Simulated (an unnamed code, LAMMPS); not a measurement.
# Glassy 62SiO2-21K2O-18CaO (mol %) (110 atoms): a short ab initio trajectory, part 2 of 3

Wanted: a short trajectory of glassy 62SiO2-21K2O-18CaO (mol %) (110 atoms) with its pair distributions.

unnamed code; Kohn-Sham DFT, RPBE, PAW (set soft_2), plane waves.

The cell: 24 Si, 16 K, 7 Ca and 63 O. The quench rate of 10 K/ps is orders of magnitude faster than experiment. The network of bonds at the start is that of the classical potential that made the cell. Sampling is at Γ alone, for a cell whose shortest periodic width is 12 Å.

So far. Step 3 (Dynamics started at 300 K): Mean square displacement from the first frame to the last: Si 0.050 Å², K 0.25 Å², Ca 0.097 Å², O 0.10 Å².

### Step 3. Dynamics started at 300 K (continued)

Mean square displacement against time lag:

```csv
time lag (fs),Ca (Å²),K (Å²),O (Å²),Si (Å²)
1.0,2.3e-5,3.2e-5,6.3e-5,3.8e-5
3.0,2.0e-4,2.9e-4,5.6e-4,3.4e-4
6.0,8.1e-4,0.00116,0.00217,0.00130
8.0,0.00143,0.00206,0.00374,0.00222
11.0,0.00268,0.00389,0.00665,0.00388
13.0,0.00371,0.00542,0.00886,0.00510
16.0,0.00553,0.00818,0.0123,0.00695
18.0,0.00691,0.0103,0.0147,0.00813
21.0,0.00920,0.0139,0.0182,0.00974
23.0,0.0108,0.0166,0.0205,0.0107
26.0,0.0135,0.0211,0.0238,0.0119
28.0,0.0153,0.0243,0.0259,0.0126
31.0,0.0182,0.0295,0.0291,0.0134
34.0,0.0212,0.0351,0.0323,0.0142
36.0,0.0233,0.0390,0.0344,0.0146
39.0,0.0264,0.0453,0.0376,0.0153
41.0,0.0285,0.0497,0.0396,0.0158
44.0,0.0317,0.0565,0.0427,0.0165
46.0,0.0338,0.0613,0.0446,0.0170
49.0,0.0370,0.0687,0.0472,0.0176
51.0,0.0392,0.0738,0.0488,0.0181
54.0,0.0424,0.0816,0.0510,0.0187
56.0,0.0446,0.0870,0.0523,0.0192
59.0,0.0478,0.0952,0.0542,0.0199
62.0,0.0510,0.104,0.0560,0.0207
```

Over the second half of 123 fs the temperature averages 399 K, falling from about 413 to 367 K (means over the first and last quarter of that half). From first frame to last K has the largest mean square displacement, 0.25 Å² at the end; the farthest move is 0.94 Å. The mean temperature of 399 K lies well off the 300 K of the input, so the thermostat hasn't yet brought the run to equilibrium. The count of bonds goes from 237 in the first frame to 251 in the last, by one set of cutoffs: 9 pairs passed out of them and 23 came within. The run spans 0.12 ps, too short for its means to be equilibrium values.

### Step 4. Structure statistics late in the run

The g(r) is a mean over the second half; what follows it is taken at the last frame.

Density 2.53 g/cm³, 15.46 Å³ an atom.

Mean of 14 frames. Pair distribution functions g(r), in bins of 0.2 Å:

```csv
r (Å),total,O-O,O-Si,O-K,O-Ca,Si-Si,Si-K
1.50,0.67,0.00,2.66,0.00,0.00,0.00,0.00
1.70,3.24,0.00,12.96,0.00,0.00,0.00,0.00
1.90,0.02,0.00,0.09,0.00,0.03,0.00,0.00
2.10,0.09,0.00,0.00,0.00,1.26,0.00,0.00
2.30,0.33,0.05,0.00,0.05,4.21,0.00,0.00
2.50,0.89,1.49,0.00,1.16,2.88,0.00,0.00
2.70,1.95,4.26,0.00,2.78,1.25,0.00,0.00
2.90,0.92,1.41,0.08,1.83,0.55,1.31,0.12
3.10,0.80,0.45,0.24,1.27,0.48,4.21,0.91
3.30,0.88,0.68,0.36,1.03,0.38,2.36,1.93
3.50,1.02,0.83,1.08,0.84,0.46,0.03,2.46
3.70,1.12,0.79,1.52,0.59,0.68,0.14,2.44
3.90,1.11,0.86,1.59,0.77,0.79,0.53,1.50
4.10,1.23,0.88,1.77,1.03,1.30,0.93,1.36
4.30,1.06,0.65,1.75,0.87,1.38,0.97,0.95
4.50,0.87,0.97,0.84,0.77,1.59,0.63,0.58
4.70,0.87,1.02,0.66,0.96,1.27,0.89,0.64
4.90,1.05,1.31,0.74,1.12,1.33,1.11,0.84
5.10,1.06,1.35,0.70,1.36,0.64,1.26,0.77
5.30,1.06,1.23,1.01,1.15,0.57,1.51,0.64
5.50,0.83,0.87,0.73,1.03,0.75,0.79,0.49
5.70,0.87,0.81,0.96,0.85,0.72,1.08,0.90
5.90,0.95,0.88,0.84,1.13,1.07,0.90,1.02
```

Bonds by pair of elements; cutoffs follow the first minimum of g(r), held within bounds set by covalent radii, and pairs that aren't listed don't count as bonded:

```csv
pair A-B,cutoff (Å),bonds,mean length (Å),spread (Å),shortest (Å),B about A,A about B
O-Si,2.16,96,1.66,0.053,1.56,1.52,4
O-K,3.58,117,2.99,0.312,2.37,1.86,7.31
O-Ca,2.98,38,2.42,0.163,2.11,0.603,5.43
```

How many atoms have how many bonded neighbours:

```csv
element,mean,2,3,4,5,6,7,8,9,10
Ca,5.43,0,0,1,2,4,0,0,0,0
K,7.31,0,0,0,2,3,5,2,2,2
O,3.98,3,19,22,14,5,0,0,0,0
Si,4,0,0,24,0,0,0,0,0,0
```

Bond angles, per cent of each kind in bins of 5°:

```csv
angle (°),K-O-Si,O-Si-O,K-O-K,O-Ca-O
55–60,0.0,0.0,3.1,2.3
60–65,1.2,0.0,3.1,4.7
65–70,1.9,0.0,11.5,3.5
70–75,5.0,0.0,7.3,3.5
75–80,6.8,0.0,14.6,3.5
80–85,6.2,0.0,13.5,12.8
85–90,9.3,0.0,6.2,7.0
90–95,9.3,2.8,3.1,9.3
95–100,11.2,6.2,5.2,11.6
100–105,9.3,15.3,0.0,2.3
105–110,8.7,29.9,2.1,4.7
110–115,5.0,27.1,5.2,3.5
115–120,6.2,13.2,2.1,2.3
120–125,3.7,4.9,1.0,3.5
125–130,2.5,0.7,1.0,3.5
130–135,0.6,0.0,1.0,3.5
135–140,3.7,0.0,5.2,1.2
140–145,1.9,0.0,3.1,4.7
145–150,3.1,0.0,1.0,3.5
150–155,0.6,0.0,4.2,2.3
155–160,0.0,0.0,2.1,2.3
160–165,1.2,0.0,3.1,1.2
165–170,1.9,0.0,0.0,2.3
170–175,0.6,0.0,1.0,1.2
```

Bond angles (no mean is given where the spread exceeds 20°):

```csv
angle,count,mean (°),spread (°)
K-O-Si,161,-,-
O-Si-O,144,109,6.7
K-O-K,96,-,-
O-Ca-O,86,-,-
```

Oxygen atoms by the number of network formers (Si, P, Ge, B, Al, As, Ga) bound to them:

```csv
network formers bound to O,O atoms,per cent
0,0,0
1,30,47.6
2,33,52.4
```

Network units: each former by its oxygen neighbours and how many of them bridge to another former:

```csv
former,O neighbours,bridging O,atoms
Si,4,1,1
Si,4,2,7
Si,4,3,13
Si,4,4,3
```

Bond length by coordination (bonds to H left out):

```csv
element,coordination,atoms,mean bond length (Å)
Ca,4,1,2.32
Ca,5,2,2.41
Ca,6,4,2.45
K,5,2,2.86
K,6,3,2.89
K,7,5,3.00
K,8,2,2.94
K,9,2,3.11
K,10,2,3.03
O,2,3,1.64
O,3,19,2.10
O,4,22,2.37
O,5,14,2.58
O,6,5,2.71
```

Rings of the network by King's shortest-path rule, up to 12 atoms, one path for each pair of neighbours; H, halogens, alkali and alkaline-earth atoms are left out, and the last column divides by all other atoms, bonded or not:

```csv
ring size (atoms),rings,per network atom
8,1,0.011
10,4,0.046
12,1,0.011
```

For some of the pairs, g(r) has its first main peak near 2.7 Å (O-O), 1.7 Å (O-Si), 2.7 Å (O-K), 2.3 Å (O-Ca), 3.2 Å (Si-Si) and 3.4 Å (Si-K). With the cutoffs above, 57 % of Ca atoms have 6, 31 % of K atoms have 7, 35 % of O atoms have 4 and all Si atoms have 4 bonded neighbours. 52 % of the oxygens bridge two formers (Si) and 48 % are non-bridging. The commonest Si unit has 4 oxygens, 3 of them shared with other formers (13 of 24 atoms). Rings of 10 atoms are the most common (67 % of those counted); sizes run from 8 to 12, where the search stops.

### Step 5. Single point at the last frame

The last frame is solved again with fuller output, to read the electronic structure of a thermally displaced geometry.

input.yaml

```yaml
crystal:
  lattice:
    - [11.93683, 0.0, 0.0]
    - [0.0, 11.93683, 0.0]
    - [0.0, 0.0, 11.93683]
  atoms:
    - { symbol: Si, position: [0.00998, 0.31645, 0.15011] }
    - { symbol: Si, position: [0.48414, 0.22368, 0.78435] }
    - { symbol: Si, position: [0.60033, 0.44143, 0.47491] }
    - { symbol: Si, position: [0.04871, 0.87779, 0.67115] }
    - { symbol: Si, position: [0.64546, 0.61261, 0.09463] }
    - { symbol: Si, position: [0.00585, 0.48889, 0.51003] }
    - { symbol: Si, position: [0.47876, 0.91092, 0.62066] }
    - { symbol: Si, position: [0.24856, 0.43078, 0.1275] }
    - { symbol: Si, position: [0.54413, 0.07629, 0.00194] }
    - { symbol: Si, position: [0.72218, 0.00306, 0.1754] }
    - { symbol: Si, position: [0.59034, 0.43453, 0.75416] }
    - { symbol: Si, position: [0.32816, 0.79669, 0.42704] }
    - { symbol: Si, position: [0.42785, 0.29029, 0.39357] }
    - { symbol: Si, position: [0.80368, 0.29994, 0.86414] }
    - { symbol: Si, position: [0.99744, 0.45183, 0.77082] }
    - { symbol: Si, position: [0.09235, 0.90885, 0.41711] }
    - { symbol: Si, position: [0.45597, 0.26829, 0.11989] }
    - { symbol: Si, position: [0.91717, 0.72206, 0.37578] }
    - { symbol: Si, position: [0.97639, 0.06849, 0.2365] }
    - { symbol: Si, position: [0.84907, 0.76693, 0.12275] }
    - { symbol: Si, position: [0.57061, 0.13383, 0.55865] }
    - { symbol: Si, position: [0.18357, 0.65953, 0.60439] }
    - { symbol: Si, position: [0.18217, 0.02457, 0.09952] }
    - { symbol: Si, position: [0.69639, 0.35275, 0.07091] }
    - { symbol: K, position: [0.52792, 0.77943, 0.87093] }
    - { symbol: K, position: [0.42356, 0.84187, 0.12033] }
    - { symbol: K, position: [0.26884, 0.39934, 0.65648] }
    - { symbol: K, position: [0.9603, 0.04454, 0.92951] }
    - { symbol: K, position: [0.39249, 0.54093, 0.90244] }
    - { symbol: K, position: [0.41171, 0.03099, 0.31251] }
    - { symbol: K, position: [0.81639, 0.67711, 0.8422] }
    - { symbol: K, position: [0.12355, 0.73948, 0.89844] }
    - { symbol: K, position: [0.15759, 0.69176, 0.21894] }
    - { symbol: K, position: [0.83539, 0.2847, 0.60329] }
    - { symbol: K, position: [0.76405, 0.597, 0.58638] }
    - { symbol: K, position: [0.63469, 0.77993, 0.34657] }
    - { symbol: K, position: [0.4686, 0.64161, 0.623] }
    - { symbol: K, position: [0.71636, 0.01303, 0.83132] }
    - { symbol: K, position: [0.14397, 0.13313, 0.64144] }
    - { symbol: K, position: [0.99043, 0.54277, 0.03036] }
    - { symbol: Ca, position: [0.1752, 0.29014, 0.93271] }
    - { symbol: Ca, position: [0.8103, 0.48798, 0.28414] }
    - { symbol: Ca, position: [0.16095, 0.23635, 0.3346] }
    - { symbol: Ca, position: [0.78305, 0.92596, 0.5707] }
    - { symbol: Ca, position: [0.30509, 0.98429, 0.8768] }
    - { symbol: Ca, position: [0.69362, 0.19783, 0.34494] }
    - { symbol: Ca, position: [0.4669, 0.57212, 0.29169] }
    - { symbol: O, position: [0.45014, 0.28411, 0.25715] }
    - { symbol: O, position: [0.61117, 0.85861, 0.63526] }
    - { symbol: O, position: [0.67268, 0.04615, 0.05487] }
    - { symbol: O, position: [0.60547, 0.5746, 0.44181] }
    - { symbol: O, position: [0.91618, 0.88263, 0.70507] }
    - { symbol: O, position: [0.52835, 0.20565, 0.44548] }
    - { symbol: O, position: [0.58753, 0.57312, 0.78333] }
    - { symbol: O, position: [0.0377, 0.79033, 0.37581] }
    - { symbol: O, position: [0.13344, 0.93492, 0.75328] }
    - { symbol: O, position: [0.70458, 0.09539, 0.52271] }
    - { symbol: O, position: [0.93504, 0.42197, 0.17743] }
    - { symbol: O, position: [0.6853, 0.34893, 0.80467] }
    - { symbol: O, position: [0.64582, 0.59635, 0.22956] }
    - { symbol: O, position: [0.74574, 0.69899, 0.05413] }
    - { symbol: O, position: [0.88195, 0.69628, 0.24369] }
    - { symbol: O, position: [0.30823, 0.26193, 0.45235] }
    - { symbol: O, position: [0.55332, 0.1975, 0.67129] }
    - { symbol: O, position: [0.62507, 0.00968, 0.26896] }
    - { symbol: O, position: [0.2543, 0.62945, 0.71066] }
    - { symbol: O, position: [0.00192, 0.20438, 0.24391] }
    - { symbol: O, position: [0.94958, 0.47311, 0.63562] }
    - { symbol: O, position: [0.87646, 0.41713, 0.83877] }
    - { symbol: O, position: [0.72579, 0.32486, 0.20135] }
    - { symbol: O, position: [0.47675, 0.36248, 0.79013] }
    - { symbol: O, position: [0.03337, 0.56868, 0.8169] }
    - { symbol: O, position: [0.56084, 0.1616, 0.89338] }
    - { symbol: O, position: [0.93729, 0.59438, 0.42795] }
    - { symbol: O, position: [0.30988, 0.51025, 0.22192] }
    - { symbol: O, position: [0.42224, 0.84765, 0.51353] }
    - { symbol: O, position: [0.20411, 0.49127, 0.01524] }
    - { symbol: O, position: [0.18537, 0.10007, 0.98773] }
    [... 26 atom lines left out ...]
    - { symbol: O, position: [0.09182, 0.34994, 0.75875] }
    - { symbol: O, position: [0.01362, 0.27951, 0.0207] }
    - { symbol: O, position: [0.71225, 0.37666, 0.42423] }
    - { symbol: O, position: [0.33764, 0.31893, 0.07962] }
    - { symbol: O, position: [0.45964, 0.13371, 0.09773] }
    - { symbol: O, position: [0.03642, 0.01037, 0.13433] }
kpoints:
  mp_grid: { grid: [1, 1, 1] }
hamiltonian:
  xc: rpbe
scf:
  occupations: { method: fixed }
output:
  forces: true
  stress: true
  populations: intrinsic
  dos:
    method: { smearing: { sigma: 0.15 } }
    de: 0.1
    projected: { site_lists: { Ca: [Ca], K: [K], O: [O], Si: [Si] } }
  eigenvalues: true
  write_density: true
  write_potential: true
  volumetric_format: npy
  elf: true
```

Started as:

```bash
$ dft run input.yaml --threads 4 --pin off --max-ram 8192MiB --backend cpu --events-out ev --progress --plain --runs-dir out
```

Numbers of over 12 decimals in the logs are rounded to 6 here.

Log:

```text
[...]
Crystal: 110 atoms, lattice volume = 1700.854 Å³
Basis set: ecut = 420 eV, 33131 PW (Γ), exchange–correlation on 160×160×160 points (8 copies of the dense FFT grid, shifted against one another)
Bands: 454, of which v1, the nominal top of the filled ones, is band 344 counted from 1 (343 counted from 0)
Symmetry: 1 space group operations
[...]
k-points: 1
[...]
SCF iter   1: F=—  HF=-88735.210021 eV  |F-HF|=—  |Δ(HF+E_count)|=         —  Δρ=4.30e-3  dr2=3.74e-1  ethr=1.77e-3  ⟨swp⟩=4.0  Hψ=1715  notcnv=0  defer=107
[...]
SCF iter  10: F=-88735.165516 eV  HF=-88735.165516 eV  |F-HF|=5.75e-9  |Δ(HF+E_count)|=  8.44e-10  Δρ=1.48e-6  dr2=3.52e-8  ethr=1.45e-11  ⟨swp⟩=23.0  Hψ=4413  notcnv=0
SCF 1 converged in 10 iterations: F = -88735.165516 eV  dr2 = 3.52e-8
[...]
SCF converged after 10 iterations
Free energy (F): -88735.165516 eV
[...]
Internal energy: -88735.165516 eV  (E = F + TS)
E sigma→0 (E₀):  -88735.165516 eV
Fermi energy:    4.666034 eV
[...]
--- Forces (eV/Å), atoms counted from 1 ---
  atom   1  Si     0.92714845    -0.55039255    -0.54953289
  atom   2  Si    -2.61933402    -1.96320075     2.67609084
  atom   3  Si     1.55222731     1.45256159     0.13089449
  atom   4  Si    -0.80097476     0.75332120    -1.25793788
  atom   5  Si    -0.85040119    -1.92580249     0.86000646
  atom   6  Si     0.52715345    -0.32524511    -0.68472001
  atom   7  Si     1.43017233    -1.55708072     1.17394504
  atom   8  Si     1.48856725     0.26599165     1.15086637
  atom   9  Si    -0.62011310     0.07778665     0.01600030
  atom  10  Si     0.31488685    -1.11667739     2.04793861
  atom  11  Si     1.55823148     1.92155848     0.65496717
  atom  12  Si     0.16800320    -0.52596267    -0.33827030
  atom  13  Si    -1.17644100    -0.97912901     0.57509248
  atom  14  Si     0.55519888     0.66548076    -1.62574289
[...]
atom 109  O      0.85301622    -0.40012512    -0.43080561
  atom 110  O      0.29083240    -1.01185486    -1.41930119
  max |Σ_I F_I| component: 7.86e-5 eV/Å
--- Stress (GPa, compression-positive) ---
        1.290390       2.543320       0.478911
        2.543320       2.573702       1.017153
        0.478913       1.017152       3.584474
  P = ⅓ Tr σ = 2.4829 GPa (24.829 kbar)
--- Band table (eV) ---
[...]
--- intrinsic populations: 110 sites ---
  site symbol       q [e]
     0     Si      2.4167
     1     Si      2.3401
     2     Si      2.4723
[...]
109      O      6.9355
  spilling = -0.000000 (of n_electrons = 688.000000)
```

Wall time 38 s (4 threads of Arm Neoverse V1, shared host); peak memory 2.3 GiB.

Numbers from this run:

```yaml
free_energy: -88735.1655 eV
free_energy_per_atom: -806.6833 eV/atom
scf_cycles: 10
pressure: 2.483 GPa
r_m_s_force_component: 0.8204 eV/Å
longest_force: 4.228 eV/Å
fermi_energy: 4.666 eV
spacing_of_highest_filled_and_lowest_empty_level: 3.159 eV
```

Neighbours are counted within 2.16 Å (O-Si), 3.58 Å (O-K), 2.98 Å (O-Ca), the cutoffs taken from the dynamics.

Length of the force by element and coordination:

```csv
element,coordination,atoms,mean length of the force (eV/Å),spread,least,most
Ca,all,7,0.928,0.300,0.567,1.40
Ca,4,1,0.732,0,0.732,0.732
Ca,5,2,0.747,0.0442,0.703,0.791
Ca,6,4,1.07,0.334,0.567,1.40
K,all,16,0.531,0.144,0.216,0.907
K,5,2,0.521,0.0348,0.486,0.556
K,6,3,0.516,0.0646,0.425,0.566
K,7,5,0.549,0.0875,0.419,0.660
K,8,2,0.431,0.0426,0.388,0.473
K,9,2,0.586,0.0565,0.529,0.642
K,10,2,0.562,0.346,0.216,0.907
O,all,63,1.18,0.576,0.269,2.67
O,2,3,1.33,0.570,0.614,2.01
O,3,19,1.17,0.499,0.439,2.03
O,4,22,1.08,0.539,0.269,2.33
O,5,14,1.28,0.594,0.289,2.55
O,6,5,1.32,0.817,0.624,2.67
Si,all,24,1.79,1.03,0.422,4.23
```

Intrinsic-atomic-orbital charges by element and coordination:

```csv
element,coordination,atoms,mean charge (e),spread,least,most
Ca,all,7,1.77,0.0112,1.75,1.79
Ca,4,1,1.77,0,1.77,1.77
Ca,5,2,1.77,0.0126,1.76,1.79
Ca,6,4,1.77,0.0117,1.75,1.79
K,all,16,0.860,0.0081,0.845,0.877
K,5,2,0.856,0.0069,0.849,0.863
K,6,3,0.860,0.002,0.857,0.861
K,7,5,0.860,0.0074,0.850,0.869
K,8,2,0.849,0.0038,0.845,0.853
K,9,2,0.873,0.0044,0.869,0.877
K,10,2,0.862,2.0e-4,0.861,0.862
O,all,63,-1.03,0.112,-1.22,-0.875
O,2,3,-0.891,0.0118,-0.903,-0.875
O,3,19,-0.985,0.102,-1.20,-0.897
O,4,22,-1.05,0.109,-1.22,-0.892
O,5,14,-1.09,0.098,-1.20,-0.931
O,6,5,-1.07,0.0715,-1.14,-0.941
Si,all,24,1.62,0.0558,1.52,1.73
```

Density of states as counts of states in windows of 1 eV (from the Fermi level), total and the larger projections:

```csv
from (eV),to (eV),total,O p,Si p
-10,-9,8.9,5.8,0.6
-9,-8,12.9,8.8,1.3
-8,-7,18.1,13.1,2.7
-7,-6,18.5,14.0,3.2
-6,-5,22.9,17.8,2.9
-5,-4,51.7,42.6,4.1
-4,-3,63.1,55.5,3.2
-3,-2,66.9,61.2,2.0
-2,-1,68.8,64.0,1.8
-1,0,40.4,38.3,0.7
0,1,2.0,1.9,0.0
1,2,0.0,0.0,0.0
2,3,0.1,0.0,0.0
3,4,2.3,0.1,0.1
4,5,12.2,1.0,0.9
```

With fixed occupations the program's Fermi level is the highest filled level; weight inside the gap is the broadening of levels at its edges.

Between -26 and -10 eV lie 268 more states.

The stored curve holds about 642 of the 688 electrons; the rest, give or take the few that broadening carries across the Fermi level, lie in deeper levels below its range.

The levels nearest the highest filled one (over half full), pooled over k-points and spins:

```csv
level less the highest filled one (eV),occupation
-0.490,2
-0.330,2
-0.237,2
-0.0965,2
-0.0392,2
0,2
3.16,0
4.08,0
4.44,0
4.63,0
4.67,0
4.85,0
```

(Part 2 of 3 ends here.)

[Logs are printed without paths, hosts, clocks, repeated set-up lines and the standing remarks that a program may print on its own settings, such as how far it seeks lower states.]

[Hosts, paths, dates, database ids (printed as entryN), source tags and the programs' standing remarks are cut or masked in the printed files.]
